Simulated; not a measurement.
# Lu/ZrS2/Pb: conductance against the thickness of the layer, part 3 of 5

How fast does the current through Lu/ZrS2/Pb fall with each added layer? The lower electrode is Lu hcp(0001), the upper one Pb fcc(111); the barrier is ZrS2 1T layers (two layers in the relaxed core). In the first transport cell, after relaxation, the nearest pair of electrode and barrier is Lu–S at 2.78 Å, at a slant, at the lower face and Pb–S at 3.60 Å, at a slant, too long for a bond, at the upper one. A gap without bonds adds to the barrier. All share a net of side 3.67 Å, which strains the lower electrode by +4.3 %, the upper one by +3.2 % and the barrier by +0.0 %, against typed lattice constants near PBE's. The first steps treat the bulk electrodes alone.

PBE+D3(BJ) DFT, plane waves, PAW files (the session's first sound run).

So far. Step 4 (Relaxing the interfaces): The largest force component on a free atom ends at 0.032 eV/Å. At one or more of this run's solves the program warned of density in the dipole ramp over its bound, where dipole, forces and levels can be off.

## Step 5: T(E) of the junction

This step: PBE DFT, plane waves, PAW files; ballistic transmission by layer matching between semi-infinite leads.

System of this step: Lu/ZrS2/Pb. The cell holds 25 atoms: 11 Lu, 4 S, 2 Zr and 8 Pb. Cell: a = 3.670 Å, b = 3.670 Å, c = 73.185 Å, α = 90.0°, β = 90.0°, γ = 120.0°. Regions: left electrode, 11 atoms (11 Lu); barrier, 6 atoms (4 S and 2 Zr); right electrode, 8 atoms (8 Pb). Vacuum lies along c.

The relaxed core is set between ideal electrode layers (this cell holds 6 atomic planes between the electrodes; where that differs from the relaxed slab, whole periods were copied in or cut out without a new relaxation), which the solver continues as semi-infinite leads. A wide energy window on a coarse mesh (12×12) shows where the Fermi level lies against the barrier's bands; the projected density of states shows how far the metals' states reach in.

Contents of input.yaml:

```yaml
crystal:
  lattice:
    - [3.67, 0.0, 0.0]
    - [-1.835, 3.1783132319, 0.0]
    - [0.0, 0.0, 73.1853748336]
  atoms:
    - { symbol: Lu, position: [0.33333333, 0.66666667, 0.0956475254] }
    - { symbol: Lu, position: [0.0, 0.0, 0.1316168669] }
    - { symbol: Lu, position: [0.33333333, 0.66666667, 0.1675862084] }
    - { symbol: Lu, position: [0.0, 0.0, 0.2035555499] }
    - { symbol: Lu, position: [0.33333333, 0.66666667, 0.2395248914] }
    - { symbol: Lu, position: [0.0, 0.0, 0.2754942328] }
    - { symbol: Lu, position: [0.33333333, 0.66666667, 0.3114635743] }
    - { symbol: Lu, position: [0.0, 0.0, 0.3474329158] }
    - { symbol: Lu, position: [0.33333333, 0.66666667, 0.3834022573] }
    - { symbol: Lu, position: [0.0, 0.0, 0.4193715988] }
    - { symbol: Lu, position: [0.33333333, 0.66666667, 0.45562268] }
    - { symbol: S, position: [0.66666667, 0.33333333, 0.48014441] }
    - { symbol: Zr, position: [0.33333333, 0.66666667, 0.5026764123] }
    - { symbol: S, position: [0.0, 0.0, 0.5218773154] }
    - { symbol: S, position: [0.66666667, 0.33333333, 0.5599030776] }
    - { symbol: Zr, position: [0.33333333, 0.66666667, 0.5794858369] }
    - { symbol: S, position: [0.0, 0.0, 0.5998801822] }
    - { symbol: Pb, position: [0.33333333, 0.66666667, 0.6395806651] }
    - { symbol: Pb, position: [0.66666667, 0.33333333, 0.6787951737] }
    - { symbol: Pb, position: [0.0, 0.0, 0.7163880572] }
    - { symbol: Pb, position: [0.33333333, 0.66666667, 0.7539809407] }
    - { symbol: Pb, position: [0.66666667, 0.33333333, 0.7915738241] }
    - { symbol: Pb, position: [0.0, 0.0, 0.8291667076] }
    - { symbol: Pb, position: [0.33333333, 0.66666667, 0.8667595911] }
    - { symbol: Pb, position: [0.66666667, 0.33333333, 0.9043524746] }
kpoints:
  mp_grid: { grid: [8, 8, 1] }
scf:
  occupations: { method: fermi_dirac, width: 0.1 }
  max_iter: 150
hamiltonian:
  xc: pbe
output:
  transmission:
    kmesh: [12, 12]
    e_range: [-2, 3]
    de: 0.1
    leads: [[4, 6], [21, 22]]
  dos: { projected: true, e_range: [-6, 5], de: 0.05 }
  write_potential: true
  write_density: true
  volumetric_format: npy
  elf: true
```

Command:

```bash
$ dft run input.yaml --threads 4 --pin off --max-ram 10240MiB --backend cpu --events-out ev --progress --plain --runs-dir out
```

Numbers of over 12 decimals in the logs are rounded to 6 here.

The log of the run:

```text
Lu: projections on atomic orbitals take those of the free atom [Kr 4d10] 4f14 5s2 5p6 5d1 6s2, of charge +0.00 (hamiltonian.pseudopotentials.projection_atoms); the dataset's partial waves leave at most 5.1e-5 of an orbital's norm unspanned inside its sphere
[...]
Crystal: 25 atoms, lattice volume = 853.664 Å³
Basis set: ecut = 420 eV, 16625 PW (Γ)
Bands: 261, of which v1, the nominal top of the filled ones, is band 218 counted from 1 (217 counted from 0)
Symmetry: 6 space group operations
[...]
k-points: 10 of 64 (time reversal used)
[...]
SCF iter   1: F=—  HF=-269293.369644 eV  |F-HF|=—  |Δ(HF+E_count)|=         —  Δρ=8.66e-3  dr2=3.01e2  ethr=1.77e-3  ⟨swp⟩=9.1  Hψ=11693  notcnv=0  defer=3
[...]
SCF iter  12: F=-269292.841069 eV  HF=-269292.841069 eV  |F-HF|=6.23e-8  |Δ(HF+E_count)|=   2.96e-8  Δρ=1.12e-6  dr2=7.74e-8  ethr=2.30e-11  ⟨swp⟩=13.3  Hψ=13395  notcnv=0
SCF 1 converged in 12 iterations: F = -269292.841069 eV  dr2 = 7.74e-8
[...]
transmission: 141 of 1406 steps passed
transmission: 282 of 1406 steps passed
[...]
transmission: 1406 of 1406 steps passed
WARN: The output density's exchange-correlation potential varies sharply where the density is thin. Do not read a vacuum level from v_tot or v_xc, or from such a field of the output density. On a cell that repeats whose density bears no net charge and no dipole along the vacuum's axis use v_es (v_loc + v_h of the components); under efield.dipole_correction with no amplitude use v_es + v_field, which holds any externa [...]
SCF converged after 12 iterations
Free energy (F): -269292.841069 eV
[...]
Internal energy: -269291.974152 eV  (E = F + TS)
E sigma→0 (E₀):  -269292.407610 eV
Entropy (-TS):   -0.866917 eV (-34.677 meV/atom)
Fermi energy:    9.032623 eV
[...]
--- Band table (eV; the first three rows and the last of 10) ---
  k-point 0: bands = [... 214 lower, 10.0702, 10.1040, 10.1710, 10.3559, 10.4318, 10.6823, 10.6823, 10.6869, ... 39 higher]
  k-point 1: bands = [... 214 lower, 9.7569, 9.8333, 10.0059, 10.0385, 10.2299, 10.3155, 10.3352, 10.3565, ... 39 higher]
  k-point 2: bands = [... 214 lower, 9.1970, 9.2567, 9.3340, 9.4428, 9.4878, 9.4946, 9.5247, 9.5722, ... 39 higher]
  k-point 9: bands = [... 214 lower, 8.4226, 8.4469, 8.4546, 8.5014, 8.5755, 8.6104, 8.6622, 8.6911, ... 39 higher]
--- Transmission ---
  basis      : 109 plane waves across, 74 finite elements along
  points     : 19, standing for a mesh of 12 x 12
  energies   : 51 from -2.000000 to 3.000000 eV about the Fermi level, 0.100000 eV apart; the leads are filled to 0.000000 eV, and channels, transmission and decay are at 0.000000 eV
  crystal 0  : Lu2, at the sites [4, 6], period 5.2649 Å, over 26.32 Å; its Hamiltonian steps by up to 5.7 meV
    offset         : up to 0.0000 Å between an atom of the period and one for which it stands
    channels       : 1.458333e0 a spin
    conductance    : none, the energies end too early or step too widely for 300 K: set another output.transmission.e_range or a lower de, or, where they end at an eighth of basis.ecutwfc, a higher one
    slowest decay  : 0.1056 /Å at (0.1667, 0.0833)
  crystal 1  : Pb1, at the sites [21, 22], period 2.7512 Å, over 19.26 Å; its Hamiltonian steps by up to 32.4 meV: too much for a lead, lay more layers or, if its atoms are ordered, name the step of that order
[...]
channels       : 1.381944e0 a spin
[...]
slowest decay  : 0.0951 /Å at (0.5000, 0.0000)
  junction   : crystal 0 to crystal 1, 20.78 to 55.86 Å
    transmission   : 6.710185e-2 a spin
[...]
```

Elapsed: 5.4 min, on 4 threads of Arm Neoverse V1, shared host; peak memory 5.4 GiB.

In the SCF lines HF is the Harris–Foulkes energy and dr2 the Hartree energy of the density residual, in eV; the loop may stop once dr2 is under the threshold and the program's other checks hold. Hψ counts applications of the Hamiltonian.

This run has no spin polarisation although its electron count is odd.

This step gave:

| Property | Result |
| --- | --- |
| free energy | -269292.8411 eV |
| Fermi energy | 9.033 eV |
| level to which the leads are filled | 0 eV from the Fermi level |
| transmission at the Fermi level (a spin, zone mean) | 0.06710 |
| channels of the lower lead | 1.458 |
| channels of the upper lead | 1.382 |
| potential step in the lower lead | 5.7 meV |
| potential step in the upper lead | 32.4 meV |

One spin. The transmission, zone mean by energy, zero at the Fermi level:

energy (eV), transmission, zone mean and a bar:
```
    -2.00      0.020 ######
    -1.80      0.009 ###
    -1.70      0.004 #
    -1.50      0.001 
    -1.30      0.000 
    -1.10      0.000 
    -1.00      0.000 
    -0.80      0.000 
    -0.60      0.000 
    -0.40      0.011 ###
    -0.30      0.013 ####
    -0.10      0.045 #############
     0.00      0.067 ####################
     0.10      0.102 ##############################
     0.20      0.032 #########
     0.40      0.007 ##
     0.60      0.045 #############
     0.70      0.049 ##############
     0.80      0.003 #
     0.90      0.007 ##
     1.10      0.062 ##################
     1.30      0.012 ####
     1.40      0.021 ######
     1.60      0.051 ###############
     1.80      0.006 ##
     2.00      0.036 ###########
     2.10      0.061 ##################
     2.30      0.056 ################
     2.40      0.080 ########################
     2.50      0.077 #######################
     2.70      0.039 ############
     2.80      0.024 #######
     3.00      0.030 #########
```

One spin. Table of open channels, zone mean by energy, zero at the Fermi level:

| energy (eV) | lower lead | upper lead |
| --- | --- | --- |
| -2.00 | 0.896 | 1.63 |
| -1.80 | 0.938 | 1.51 |
| -1.50 | 0.854 | 0.882 |
| -1.30 | 0.833 | 0.924 |
| -1.00 | 0.569 | 1.17 |
| -0.80 | 0.278 | 1.26 |
| -0.60 | 0.431 | 1.34 |
| -0.30 | 1.21 | 1.30 |
| -0.10 | 1.46 | 1.38 |
| 0.00 | 1.46 | 1.38 |
| 0.10 | 1.5 | 1.38 |
| 0.40 | 0.694 | 1.34 |
| 0.60 | 0.611 | 1.55 |
| 0.90 | 0.694 | 1.76 |
| 1.10 | 0.625 | 1.72 |
| 1.30 | 1.08 | 1.72 |
| 1.60 | 1.07 | 1.94 |
| 1.80 | 1.18 | 2.15 |
| 2.00 | 0.938 | 2.03 |
| 2.30 | 1.40 | 2.19 |
| 2.50 | 1.06 | 2.11 |
| 2.80 | 1.17 | 2.38 |
| 3.00 | 1.08 | 2.17 |

Transmission over k1 and k2. At 0.0000 eV from the Fermi level; zeros and values more than six decades under the largest are shown at that floor.

log10 of the mean of each cell; the least values stand at a floor. Values, 12 rows by 12 columns:
```
-0.8 -0.3 -0.9 -2.8 -2.8 -0.9 -0.3 -0.8 -1.1 -3.9 -3.9 -1.1
-2.1 -0.9 -0.6 -1.0 -2.4 -1.0 -0.6 -0.9 -2.1 -3.9 -6.3 -3.9
-4.5 -2.8 -1.0 -1.8 -6.3 -6.3 -1.8 -1.0 -2.8 -4.5 -3.9 -3.9
-2.1 -2.8 -2.4 -6.3 -6.3 -6.3 -6.3 -6.3 -2.4 -2.8 -2.1 -1.1
-0.8 -0.9 -1.0 -6.3 -6.3 -6.3 -6.3 -6.3 -6.3 -1.0 -0.9 -0.8
-6.3 -0.3 -0.6 -1.8 -6.3 -6.3 -6.3 -6.3 -6.3 -1.8 -0.6 -0.3
-0.8 -0.8 -0.9 -1.0 -6.3 -6.3 -6.3 -6.3 -6.3 -6.3 -1.0 -0.9
-2.1 -1.1 -2.1 -2.8 -2.4 -6.3 -6.3 -6.3 -6.3 -6.3 -2.4 -2.8
-4.5 -3.9 -3.9 -4.5 -2.8 -1.0 -1.8 -6.3 -6.3 -1.8 -1.0 -2.8
-2.1 -3.9 -6.3 -3.9 -2.1 -0.9 -0.6 -1.0 -2.4 -1.0 -0.6 -0.9
-0.8 -1.1 -3.9 -3.9 -1.1 -0.8 -0.3 -0.9 -2.8 -2.8 -0.9 -0.3
-6.3 -0.8 -2.1 -4.5 -2.1 -0.8 -6.3 -0.8 -2.1 -4.5 -2.1 -0.8
```
Columns: k1 (b1) from -0.5 to 0.417; rows upwards: k2 (b2) from -0.5 to 0.417.

Open channels of the lower lead over k1 and k2. At 0.0000 eV from the Fermi level.

Ten even steps from '_' (0.00) to '@' (2.00):
```
@@@@@@@@@@@@@@@@@@@@@@@@
@@@@@@++@@++@@@@@@@@__@@
@@@@++@@____@@++@@@@@@@@
@@@@@@__________@@@@@@@@
@@@@++____________++@@@@
@@@@@@@@__________@@@@@@
@@@@@@++____________++@@
@@@@@@@@@@__________@@@@
@@@@@@@@@@++@@____@@++@@
@@@@__@@@@@@@@++@@++@@@@
@@@@@@@@@@@@@@@@@@@@@@@@
@@@@@@@@@@@@@@@@@@@@@@@@
```
Columns: k1 (b1) from -0.5 to 0.417; rows upwards: k2 (b2) from -0.5 to 0.417.

Open channels of the upper lead over k1 and k2. At 0.0000 eV from the Fermi level.

Values, 12 rows by 12 columns:
```
1.00 1.00 1.00 1.00 1.00 1.00 1.00 1.00 3.00 2.00 2.00 3.00
1.00 1.00 2.00 2.00 2.00 2.00 2.00 1.00 1.00 2.00 3.00 2.00
1.00 1.00 2.00 2.00 1.00 1.00 2.00 2.00 1.00 1.00 2.00 2.00
1.00 1.00 2.00 1.00 1.00 1.00 1.00 1.00 2.00 1.00 1.00 3.00
1.00 1.00 2.00 1.00 1.00 1.00 1.00 1.00 1.00 2.00 1.00 1.00
0.00 1.00 2.00 2.00 1.00 1.00 1.00 1.00 1.00 2.00 2.00 1.00
1.00 1.00 1.00 2.00 1.00 1.00 1.00 1.00 1.00 1.00 2.00 1.00
1.00 3.00 1.00 1.00 2.00 1.00 1.00 1.00 1.00 1.00 2.00 1.00
1.00 2.00 2.00 1.00 1.00 2.00 2.00 1.00 1.00 2.00 2.00 1.00
1.00 2.00 3.00 2.00 1.00 1.00 2.00 2.00 2.00 2.00 2.00 1.00
1.00 3.00 2.00 2.00 3.00 1.00 1.00 1.00 1.00 1.00 1.00 1.00
0.00 1.00 1.00 1.00 1.00 1.00 0.00 1.00 1.00 1.00 1.00 1.00
```
Columns: k1 (b1) from -0.5 to 0.417; rows upwards: k2 (b2) from -0.5 to 0.417.

Projected DOS an atom over height of the atomic layer and energy from the Fermi level. Layers: Lu Lu Lu Lu Lu Lu Lu Lu Lu Lu Lu S Zr S S Zr S Pb Pb Pb Pb Pb Pb Pb Pb; projections on atoms miss part of the total, and the computed bands can run out at the top of the range; a column is the mean of 2 neighbouring layers, the last of those left over.

Ten even steps from '_' (0 states/eV) to '@' (37 states/eV), each cell a mean:
```
__________________________
__________________________
__________________________
__________________________
__________________________
__________________________
__________________________
__________________________
__________________________
__________________________
__________________________
__________________________
__________________________
__________________________
__________________________
__________________________
__________________________
__________________________
__________________________
==@@@@@@@@==______________
::________________________
::________________________
```
Columns: height of the atomic layer (Å) from 8.32 to 66.2 (not evenly spaced); rows upwards: energy from the Fermi level (eV) from -6 to 2.4.

Electrostatic potential energy in the ca plane at fractional y = 0.667, with atoms of Lu and Zr and Pb within 0.2 Å of it. With pseudopotentials it is smooth inside the atoms' cores, unlike the true potential.

Values in eV, 6 rows by 16 columns, each cell a mean:
```
  9  10  10   8   0   7  10   9   8   7   9   8   9  13   9   9
  9   8   8   9   2   7   9   7   8   8   7   8  10  13  10   8
  8 -13 -11   9   8   9  -4 -19   6   5 -18  -2  12  13  11  -2
  7 -46 -42   8  12  10 -27 -56   0  -1 -57 -23  11  13  11 -22
  7 -39 -35   8  11  10 -22 -49   2   1 -49 -17  11  13  11 -17
  9  -2  -1   9   6   9   2  -6   7   7  -6   3  11  13  11   3
```
Columns run along c (16.0 Å, from fractional 0.36 to 0.58 of the cell; values clipped at the 3rd and 97th percentile), rows up along a (3.7 Å). Atoms in or near the plane, at fractional coordinates: Lu at (0.38, 0.33), Lu at (0.46, 0.33), Zr at (0.50, 0.33).

ELF in the ca plane at fractional y = 0.667, with atoms of Lu and Zr and Pb within 0.2 Å of it. It is the smooth field of the valence electrons, not physical close to the nuclei.

Values, 6 rows by 16 columns, each cell a mean:
```
0.25 0.35 0.15 0.14 0.39 0.25 0.39 0.72 0.33 0.42 0.75 0.31 0.47 0.74 0.29 0.55
0.18 0.30 0.13 0.13 0.33 0.18 0.32 0.67 0.27 0.33 0.71 0.28 0.43 0.69 0.23 0.48
0.50 0.21 0.28 0.30 0.21 0.50 0.24 0.36 0.36 0.43 0.34 0.12 0.21 0.32 0.49 0.32
0.84 0.33 0.62 0.66 0.32 0.84 0.48 0.18 0.59 0.60 0.14 0.03 0.04 0.21 0.57 0.50
0.82 0.29 0.54 0.58 0.28 0.82 0.42 0.19 0.58 0.64 0.16 0.04 0.06 0.19 0.67 0.47
0.30 0.21 0.19 0.20 0.22 0.30 0.19 0.47 0.24 0.30 0.49 0.18 0.28 0.45 0.30 0.31
```
Columns run along c (16.0 Å, from fractional 0.38 to 0.60 of the cell), rows up along a (3.7 Å). Atoms in or near the plane, at fractional coordinates: Lu at (0.38, 0.33), Lu at (0.46, 0.33), Zr at (0.50, 0.33), Zr at (0.58, 0.33).

Valence density in the ca plane at fractional y = 0.667, with atoms of Lu and Zr and Pb within 0.2 Å of it. It is the smooth field of the valence electrons, not physical close to the nuclei.

Ten steps, logarithmic in the rise over the least value, from '0' (0 e/Å³) to '9' (38 e/Å³), each cell a mean:
```
00000001100000000001110000011100000111100011
00000001110000000001111000111100000111100011
00000001100000000001110000011100000111100011
11100000000000111000110111111000000001111111
55310000000002454200001244210000000001234320
88620000000014787410002455420000000001355431
99730000000014898510002455420000000001354531
88520000000013787410002455420000000001345431
44210000000001343100001233210000000000133310
11000000000000111000110011111000000011111111
```
Columns run along c (16.0 Å, from fractional 0.38 to 0.60 of the cell), rows up along a (3.7 Å). Atoms in or near the plane, at fractional coordinates: Lu at (0.38, 0.33), Lu at (0.46, 0.33), Zr at (0.50, 0.33), Zr at (0.58, 0.33).

At the Fermi level the transmission is 0.067, as a zone mean for one spin on this coarse mesh. At the Fermi level the layers of this cell's barrier hold from 0.098 to 1.5 states an eV and atom: none is empty there, through tails of the electrodes' states or through bands of its own. In the worse lead the potential repeats within 32 meV, which the program flags as too much for a lead, so G carries that doubt.

[end of part 3 of 5]

[Logs are printed without paths, hosts, clocks, repeated set-up lines and the standing remarks that a program may print on its own settings, such as how far it seeks lower states.]

[Hosts, paths, dates, database ids (printed as entryN), source tags and the programs' standing remarks are cut or masked in the printed files.]
